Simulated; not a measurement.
# linear Pd chain, moments started antiparallel: one chain at several levels of theory, part 3 of 4

Aim: how far do the period, the moment and the conductance of the linear Pd chain, moments started antiparallel depend on the functional, the datasets and spin-orbit coupling, and at what cost?

DFT PBE, plane waves, PAW; relaxation of a chain's period (the session's first sound run).

So far, conductance of the lead as this run defines it (G₀): step 3 (bands of the perfect wire, level PBE, k-mesh 1×1×17) 4.00; step 5 (PBEsol, another cell) 4.00; step 7 (RPBE, another cell) 3.99.

## (8) Relaxation of atoms and period

This step: DFT LDA, plane waves, PAW; relaxation of a chain's period.

The relaxation is repeated under another functional. LDA has no gradient terms and tends to overbind, so it marks the short end of the likely bond lengths.

input.yaml

```yaml
crystal:
  lattice:
    - [7.5, 0.0, 0.0]
    - [0.0, 7.5, 0.0]
    - [0.0, 0.0, 5.282]
  atoms:
    - { symbol: Pd, position: [0.5, 0.5, 0.0], spin: 0.6 }
    - { symbol: Pd, position: [0.5, 0.5, 0.5], spin: -0.6 }
magnetization:
  spin_polarized: true
kpoints:
  mp_grid: { grid: [1, 1, 16] }
scf:
  occupations: { method: fermi_dirac, width: 0.05 }
hamiltonian:
  xc: lda
relax:
  cell: { fix: [a, b, alpha, beta, gamma] }
  max_steps: 60
```

Run with:

```sh
dft run input.yaml --threads 4 --pin off --max-ram 8192MiB --backend cpu --events-out ev --progress --plain --runs-dir out
```

Numbers of over 12 decimals in the logs are rounded to 6 here.

Log:

```text
[...]
Crystal: 2 atoms, lattice volume = 297.113 Å³
Basis set: ecut = 420 eV, 5833 PW (Γ)
Bands: 23, of which v1, the nominal top of the filled ones, is band 18 counted from 1 (17 counted from 0)
Symmetry: 16 space group operations
[...]
k-points: 9 of 16
[...]
Starting moments: Σ|m| = 1.2 μB on 2 of 2 sites
[...]
0.000000      -0.128431       0.000000
        0.000000       0.000000       0.021337
  P = ⅓ Tr σ = -0.0785 GPa (-0.785 kbar)
--- Relaxed structure (5 steps of the walk, 5 accepted, 1 SCFs on fresh bases) ---
[...]
cell:  # Å, volume = 261.2677 Å³
    - [7.5, 0.0, 0.0]
    - [0.0, 7.5, 0.0]
    - [0.0, 0.0, 4.644759]
  atoms:
    - { symbol: Pd, position: [0.5, 0.5, 0.0] }
    - { symbol: Pd, position: [0.5, 0.5, 0.5] }
[key lines of the parts left out:]
SCF converged after 6 iterations
Magnetization: 0.0000 μB (18.0000 up, 18.0000 down)
Free energy (F): -13682.733864 eV
Fermi energy:    -2.912683 eV
```

Wall time 2.1 min (4 threads of AMD EPYC 7R43, shared host); peak memory 0.57 GiB.

Relaxation path:

| step | energy less that of the first step (eV) | largest force component (eV/Å) | pressure (GPa) | volume (Å³) |
| --- | --- | --- | --- | --- |
| 1 | 0.0000 | 0.0000 | -1.48 | 297.11 |
| 2 | -0.3578 | 0.0000 | -1.26 | 282.63 |
| 3 | -0.6018 | 0.0000 | -0.62 | 268.14 |
| 4 | -0.6115 | 0.0000 | 0.49 | 256.10 |
| 5 | -0.6382 | 0.0000 | -0.08 | 261.27 |
| 6* | -0.6365 | 0.0000 | -0.08 | 261.27 |

Relaxation steps marked * repeat the geometry before them on a plane-wave basis chosen anew for their cell, so energy and pressure can jump there.

The run keeps the 16 symmetry operations that it works with, so distortions that break them were not tested.

| cell as run | before | after | change |
| --- | --- | --- | --- |
| c (Å) | 5.282 | 4.645 | -12.1 % |

The relaxed structure:

```
Pd
1.0
     7.50000    0.00000    0.00000
     0.00000    7.50000    0.00000
     0.00000    0.00000    4.64476
Pd
2
Direct
  0.50000 0.50000 0.00000
  0.50000 0.50000 0.50000
```

The cell's length comes to 4.645 Å, -3.8 % against the first run, with no moment. The two atoms stand evenly on a line, so the true period is half of it. That is -12 % against the start, more than a small adjustment.

The cell shrank by 12.1 % in its periodic edges.

## (9) Bands of the perfect wire, level LDA, k-mesh 1×1×18

This step: DFT LDA, plane waves, PAW; channels and complex bands of a perfect chain.

The channels are counted again under LDA, at the period that it gave.

input.yaml

```yaml
crystal:
  lattice:
    - [7.5, 0.0, 0.0]
    - [0.0, 7.5, 0.0]
    - [0.0, 0.0, 4.64475855]
  atoms:
    - { symbol: Pd, position: [0.5, 0.5, 0.0] }
    - { symbol: Pd, position: [0.5, 0.5, 0.5] }
kpoints:
  mp_grid: { grid: [1, 1, 18] }
  band_path: { path: ["Γ", Z], npoints: 60 }
scf:
  occupations: { method: fermi_dirac, width: 0.05 }
hamiltonian:
  xc: lda
output:
  transmission:
    e_range: [-2, 2]
    de: 0.035
    kmesh: [1, 1]
    reduced_basis: true
    leads: [[0, 0]]
  dos: { projected: true, e_range: [-6, 4] }
```

Log:

```text
[...]
Crystal: 2 atoms, lattice volume = 261.268 Å³
Basis set: ecut = 420 eV, 5127 PW (Γ)
Bands: 22, of which v1, the nominal top of the filled ones, is band 18 counted from 1 (17 counted from 0)
Symmetry: 32 space group operations
[...]
k-points: 10 of 18
[...]
k-point 9: bands = [... 14 lower, -4.1411, -4.1411, -4.1388, -4.1388, -2.3391, -2.3391, 3.0628, 3.0628]
--- Transmission ---
  basis      : 497 plane waves across, 6 finite elements along
  points     : 1, standing for a mesh of 1 x 1
[...]
crystal 0  : Pd2, at the sites [0, 0], period 4.6448 Å: whole cells are its period
[...]
filled         : 4.2 meV under the level at which it is neutral
    channels       : 4.000000e0 a spin
[...]
[key lines of the parts left out:]
SCF converged after 7 iterations
Free energy (F): -13682.733906 eV
Fermi energy:    -2.913142 eV
```

Elapsed: 3.5 min, on 4 threads; peak memory 0.53 GiB; 87 s of CPU time.

At the computed energy nearest the Fermi level there are 4 channels a spin, and the thermal average gives 4.00 G₀.

## (10) The series together

Times are for 4 threads of AMD EPYC 7R43, shared host. The runs compared:

| no. | level | conductance of the lead as this run defines it (G₀) | time | memory (GiB) |
| --- | --- | --- | --- | --- |
| 1 | PBE | 3.998 | 41 s | 0.54 |
| 2 | PBEsol | 4.000 | 52 s | 0.54 |
| 3 | RPBE | 3.992 | 3.1 min | 0.58 |
| 4 | LDA | 4.000 | 3.5 min | 0.53 |

The runs together. Table of open channels of the lead by energy, zero at the Fermi level:

| energy (eV) | PBE | PBEsol | RPBE | LDA |
| --- | --- | --- | --- | --- |
| -2.000 | 3 | 3 | 3 | 3 |
| -1.790 | 3 | 3 | 3 | 3 |
| -1.615 | 3 | 3 | 3 | 5 |
| -1.405 | 5 | 5 | 3 | 5 |
| -1.195 | 5 | 5 | 5 | 5 |
| -0.985 | 5 | 5 | 5 | 5 |
| -0.810 | 5 | 5 | 5 | 6 |
| -0.600 | 4 | 4 | 3 | 4 |
| -0.390 | 4 | 4 | 4 | 4 |
| -0.215 | 4 | 4 | 4 | 4 |
| -0.005 | 4 | 4 | 4 | 4 |
| 0.205 | 1 | 4 | 1 | 4 |
| 0.415 | 1 | 1 | 1 | 1 |
| 0.590 | 1 | 1 | 1 | 1 |
| 0.800 | 1 | 1 | 1 | 1 |
| 1.010 | 1 | 1 | 1 | 1 |
| 1.185 | 1 | 1 | 1 | 1 |
| 1.395 | 1 | 1 | 1 | 1 |
| 1.605 | 1 | 1 | 1 | 1 |
| 1.815 | 1 | 1 | 1 | 1 |

## (11) Relaxing the period, cutoff 1115.67 eV

This step: DFT PBE, plane waves, norm-conserving; relaxation of a chain's period.

The same functional on other atomic datasets tests how far the result hangs on the treatment of the cores. Against the first PBE run of this kind, the cutoff is 1115.67 eV against 420.

input.yaml

```yaml
crystal:
  lattice:
    - [7.5, 0.0, 0.0]
    - [0.0, 7.5, 0.0]
    - [0.0, 0.0, 5.282]
  atoms:
    - { symbol: Pd, position: [0.5, 0.5, 0.0], spin: 0.6 }
    - { symbol: Pd, position: [0.5, 0.5, 0.5], spin: -0.6 }
magnetization:
  spin_polarized: true
kpoints:
  mp_grid: { grid: [1, 1, 16] }
scf:
  occupations: { method: fermi_dirac, width: 0.05 }
hamiltonian:
  xc: pbe
  pseudopotentials: { kind: nc }
relax:
  cell: { fix: [a, b, alpha, beta, gamma] }
  max_steps: 60
```

Log:

```text
[...]
Crystal: 2 atoms, lattice volume = 297.113 Å³
Basis set: ecut = 1115.666836 eV, 25101 PW (Γ), exchange–correlation on 180×180×120 points (8 copies of the dense FFT grid, shifted against one another)
Bands: 23, of which v1, the nominal top of the filled ones, is band 18 counted from 1 (17 counted from 0)
Symmetry: 16 space group operations
[...]
0.000000      -0.131234       0.000000
        0.000000       0.000000      -0.007903
  P = ⅓ Tr σ = -0.0901 GPa (-0.901 kbar)
--- Relaxed structure (5 steps of the walk, 5 accepted, 1 SCFs on fresh bases) ---
[...]
cell:  # Å, volume = 271.7412 Å³
    - [7.5, 0.0, 0.0]
    - [0.0, 7.5, 0.0]
    - [0.0, 0.0, 4.830956]
  atoms:
    - { symbol: Pd, position: [0.5, 0.5, 0.0] }
    - { symbol: Pd, position: [0.5, 0.5, 0.5] }
[key lines of the parts left out:]
SCF converged after 6 iterations
Magnetization: 0.0000 μB (18.0000 up, 18.0000 down)
Free energy (F): -7366.464080 eV
Fermi energy:    -2.640262 eV
```

It took 3.1 min on 4 threads; peak memory 1.5 GiB.

The cell's length comes to 4.831 Å, +0.0 % against the first run, with no moment. The two atoms stand evenly on a line, so the true period is half of it.

## (12) Relaxing the period

This step: DFT PBE, plane waves, PAW; relaxation of a chain's period.

No moment formed, so a run without spin should agree; this checks it and saves time.

input.yaml, the sections that differ from step 11:

```yaml
crystal:
  lattice:
    - [7.5, 0.0, 0.0]
    - [0.0, 7.5, 0.0]
    - [0.0, 0.0, 5.282]
  atoms:
    - { symbol: Pd, position: [0.5, 0.5, 0.0] }
    - { symbol: Pd, position: [0.5, 0.5, 0.5] }
hamiltonian:
  xc: pbe
# kpoints, scf, relax: as in step 11
# magnetization: removed
```

Log:

```text
[...]
Crystal: 2 atoms, lattice volume = 297.113 Å³
Basis set: ecut = 420 eV, 5833 PW (Γ), exchange–correlation on 108×108×72 points (8 copies of the dense FFT grid, shifted against one another)
Bands: 22, of which v1, the nominal top of the filled ones, is band 18 counted from 1 (17 counted from 0)
Symmetry: 32 space group operations
[...]
k-points: 9 of 16
[...]
-0.131164      -0.000000       0.000000
       -0.000000      -0.131164       0.000000
        0.000000       0.000000      -0.002693
  P = ⅓ Tr σ = -0.0883 GPa (-0.883 kbar)
--- Relaxed structure (5 steps of the walk, 5 accepted, 1 SCFs on fresh bases) ---
[...]
cell:  # Å, volume = 271.7029 Å³
    - [7.5, 0, 0.0]
    - [0, 7.5, 0.0]
    - [0.0, 0.0, 4.830274]
  atoms:
    - { symbol: Pd, position: [0.5, 0.5, 0.0] }
    - { symbol: Pd, position: [0.5, 0.5, 0.5] }
[key lines of the parts left out:]
SCF converged after 7 iterations
Free energy (F): -13940.755381 eV
Fermi energy:    -2.638111 eV
```

Run time: 16 s. Hardware: 4 threads; peak memory 0.55 GiB; 19 s of CPU time.

The cell's length comes to 4.830 Å, +0.0 % against the first run, with spin left out. The two atoms stand evenly on a line, so the true period is half of it.

## (13) Comparing the runs

Times are for 4 threads of AMD EPYC 7R43, shared host. Results by setting:

| no. | level | cell length along the wire (Å) | time | memory (GiB) |
| --- | --- | --- | --- | --- |
| 1 | PBE | 4.830 | 36 s | 0.61 |
| 2 | PBEsol | 4.721 | 34 s | 0.61 |
| 3 | RPBE | 4.918 | 39 s | 0.62 |
| 4 | LDA | 4.645 | 2.1 min | 0.57 |
| 5 | PBE, NC files | 4.831 | 3.1 min | 1.5 |
| 6 | PBE, no spin | 4.830 | 16 s | 0.55 |

## (14) With spin-orbit coupling

This step: DFT PBE, plane waves, fully relativistic PAW; channels of a perfect chain with spin-orbit coupling.

Spin-orbit coupling mixes the spins and splits bands that cross or touch without it, so it can open or close channels. Fully relativistic datasets take the place of the scalar ones. The window is narrow, since spinor matrices are twice as large.

input.yaml

```yaml
crystal:
  lattice:
    - [7.5, 0.0, 0.0]
    - [0.0, 7.5, 0.0]
    - [0.0, 0.0, 4.8302637032]
  atoms:
    - { symbol: Pd, position: [0.5, 0.5, 0.0] }
    - { symbol: Pd, position: [0.5, 0.5, 0.5] }
kpoints:
  mp_grid: { grid: [1, 1, 17] }
  band_path: { path: ["Γ", Z], npoints: 60 }
scf:
  occupations: { method: fermi_dirac, width: 0.05 }
hamiltonian:
  xc: pbe
  pseudopotentials: { kind: paw_fr }
output:
  transmission:
    e_range: [-0.42, 0.42]
    de: 0.035
    kmesh: [1, 1]
    reduced_basis: false
    leads: [[0, 0]]
magnetization:
  noncollinear: true
  spin_orbit: true
```

Log:

```text
[...]
non-collinear run that drives no moment, with spin-orbit: no starting moment large enough to seed its density (crystal.atoms[].spin), no starting occupations that ask for one, no magnetisation constraint and no magnetic field, so the semilocal B_xc is pinned to zero
Crystal: 2 atoms, lattice volume = 271.702 Å³
Basis set: ecut = 420 eV, 5281 PW (Γ)
Bands: 44, of which v1, the nominal top of the filled ones, is band 36 counted from 1 (35 counted from 0)
Symmetry: 32 space group operations + 32 with time reversal
[...]
k-points: 9 of 17
Projection manifold: j_resolved (fully-relativistic pseudo-atomic orbitals)
[...]
SCF iter   1: F=—  HF=-13947.096830 eV  |F-HF|=—  |Δ(HF+E_count)|=         —  Δρ=5.77e-2  dr2=1.15e1  dr2_m=0.00e0 (ungated)  ethr=3.10e-3  |M|=0.00e0 ∫|m|=0.00e0 μB  |m|>n=0.0e0 m-floor=0.0e0 τ_xc=0.0e0  β_m=1.00  ⟨swp⟩=13.9  Hψ=1404  notcnv=0  defer=6
[...]
spin=Noncollinear: LDOS preconditioning applied to the charge; magnetization (m_x, m_y, m_z) channels mix plain (no charge-response kernel on spin).
SCF iter   2: F=—  HF=-13945.500015 eV  |F-HF|=—  |Δ(HF+E_count)|=    1.60e0  Δρ=4.80e-2  dr2=4.87e0  dr2_m=0.00e0 (ungated)  ethr=3.10e-3  |M|=0.00e0 ∫|m|=0.00e0 μB  |m|>n=0.0e0 m-floor=0.0e0 τ_xc=0.0e0  β_m=0.71  ⟨swp⟩=3.8  Hψ=545  notcnv=0  defer=8
[...]
SCF iter   8: F=-13944.887848 eV  HF=-13944.887848 eV  |F-HF|=1.53e-9  |Δ(HF+E_count)|=   2.14e-8  Δρ=1.06e-6  dr2=1.28e-9  dr2_m=0.00e0 (ungated)  ethr=2.78e-10  |M|=0.00e0 ∫|m|=0.00e0 μB  |m|>n=0.0e0 m-floor=0.0e0 τ_xc=0.0e0  ⟨swp⟩=9.1  Hψ=598  notcnv=0
SCF 1 converged in 8 iterations: F = -13944.887848 eV  dr2 = 1.28e-9
[...]
transmission: 8 of 8 steps passed
SCF converged after 8 iterations
Magnetization: |M| = 0.0000 μB,  M = (+0.0000, +0.0000, +0.0000) μB
Absolute magnetization: 0.0000 μB (∫|m|)
  site 0: m = (+0.0000, +0.0000, +0.0000) μB, |m| = 0.0000 μB  (R = 1.00 Å)
  site 1: m = (+0.0000, +0.0000, +0.0000) μB, |m| = 0.0000 μB  (R = 1.00 Å)
Free energy (F): -13944.887848 eV
[...]
Internal energy: -13944.842406 eV  (E = F + TS)
E sigma→0 (E₀):  -13944.865127 eV
Entropy (-TS):   -0.045442 eV (-22.721 meV/atom)
Fermi energy:    -2.640158 eV
[...]
--- Band table (eV; the first three rows and the last of 9) ---
  k-point 0: bands = [... 32 lower, -2.5537, -2.5537, -2.4407, -2.4407, -2.3291, -2.3291, 0.8088, 0.8088, ... 4 higher]
  k-point 1: bands = [... 32 lower, -2.6019, -2.6019, -2.4725, -2.4725, -2.3789, -2.3789, 0.8566, 0.8566, ... 4 higher]
  k-point 2: bands = [... 32 lower, -2.7369, -2.7369, -2.5676, -2.5676, -2.5193, -2.5193, 0.9931, 0.9931, ... 4 higher]
  k-point 8: bands = [... 32 lower, -3.5506, -3.5506, -3.4806, -3.4806, -2.1539, -2.1539, -1.8006, -1.8006, ... 4 higher]
--- Transmission ---
  basis      : 497 plane waves across, 8 finite elements along
  points     : 1, standing for a mesh of 1 x 1
[...]
crystal 0  : Pd2, at the sites [0, 0], period 4.8303 Å: whole cells are its period
[...]
filled         : 7.6 meV under the level at which it is neutral
    channels       : 8.000000e0 of both spins
[...]
```

Wall time 18 min (4 threads); peak memory 4.6 GiB; 27 min of CPU time.

Numbers from this step:

```yaml
energy_at_zero_smearing: -13944.8651 eV
conductance_of_the_lead_as_this_run_defines_it: 3.965 G₀
channels_at_the_energy_nearest_the_fermi_level_both_spins: 8
```

Table of open channels of the lead, both spins by energy, zero at the Fermi level:

| energy (eV) | open channels of the lead, both spins |
| --- | --- |
| -0.420 | 4 |
| -0.385 | 4 |
| -0.350 | 8 |
| -0.315 | 8 |
| -0.280 | 8 |
| -0.245 | 8 |
| -0.210 | 8 |
| -0.175 | 8 |
| -0.140 | 8 |
| -0.105 | 8 |
| -0.070 | 8 |
| -0.035 | 8 |
| 0.000 | 8 |
| 0.035 | 8 |
| 0.070 | 8 |
| 0.105 | 6 |
| 0.140 | 6 |
| 0.175 | 6 |
| 0.210 | 4 |
| 0.245 | 4 |
| 0.280 | 4 |
| 0.315 | 2 |
| 0.350 | 2 |
| 0.385 | 2 |
| 0.420 | 2 |

The slowest values at each energy, most degenerate partners merged, listed up to 1.5 1/Å. The Im kz of the slowest decaying states by energy, zero at the Fermi level:

| energy (eV) | decay 1 (Å⁻¹) | decay 2 (Å⁻¹) | decay 3 (Å⁻¹) | decay 4 (Å⁻¹) |
| --- | --- | --- | --- | --- |
| -0.420 | 0.0326 | 0.228 | 0.576 | 1.23 |
| -0.385 | 0.0152 | 0.281 | 0.594 | 1.22 |
| -0.350 | 0.325 | 0.611 | 1.22 | 1.23 |
| -0.315 | 0.363 | 0.628 | 1.22 | 1.23 |
| -0.280 | 0.395 | 0.643 | 1.21 | 1.22 |
| -0.245 | 0.425 | 0.658 | 1.21 | 1.22 |
| -0.210 | 0.452 | 0.672 | 1.20 | 1.22 |
| -0.175 | 0.477 | 0.686 | 1.20 | 1.21 |
| -0.140 | 0.499 | 0.699 | 1.20 | 1.21 |
| -0.105 | 0.521 | 0.711 | 1.19 | 1.21 |
| -0.070 | 0.541 | 0.724 | 1.19 | 1.20 |
| -0.035 | 0.560 | 0.735 | 1.18 | 1.20 |
| 0.000 | 0.577 | 0.746 | 1.18 | 1.20 |
| 0.035 | 0.594 | 0.757 | 1.18 | 1.19 |
| 0.070 | 0.610 | 0.768 | 1.17 | 1.19 |
| 0.105 | 0.0476 | 0.625 | 0.778 | 1.17 |
| 0.140 | 0.0796 | 0.640 | 0.788 | 1.16 |
| 0.175 | 0.102 | 0.654 | 0.797 | 1.16 |
| 0.210 | 0.0446 | 0.119 | 0.667 | 0.807 |
| 0.245 | 0.0919 | 0.134 | 0.680 | 0.816 |
| 0.280 | 0.122 | 0.147 | 0.693 | 0.824 |
| 0.315 | 0.0229 | 0.146 | 0.159 | 0.704 |
| 0.350 | 0.0673 | 0.167 | 0.169 | 0.716 |
| 0.385 | 0.0918 | 0.179 | 0.185 | 0.727 |
| 0.420 | 0.111 | 0.188 | 0.202 | 0.738 |

The electronic bands at the labelled points (eV, zero at the Fermi level):

| point | band 31 | band 32 | band 33 | band 34 | band 35 | band 36 | band 37 | band 38 |
| --- | --- | --- | --- | --- | --- | --- | --- | --- |
| Γ | -0.48 | -0.48 | 0.09 | 0.09 | 0.20 | 0.20 | 0.31 | 0.31 |
| halfway | -0.60 | -0.60 | -0.41 | -0.41 | -0.38 | -0.38 | -0.34 | -0.34 |
| Z | -1.19 | -1.19 | -0.88 | -0.88 | -0.88 | -0.88 | 0.65 | 0.65 |

At the computed energy nearest the Fermi level there are 8 spinor channels, and the thermal average gives 3.96 G₀.

[end of part 3 of 4]

[Logs are printed without paths, hosts, clocks, repeated set-up lines and the standing remarks that a program may print on its own settings, such as how far it seeks lower states.]

[Hosts, paths, dates, database ids (printed as entryN), source tags and the programs' standing remarks are cut or masked in the printed files.]
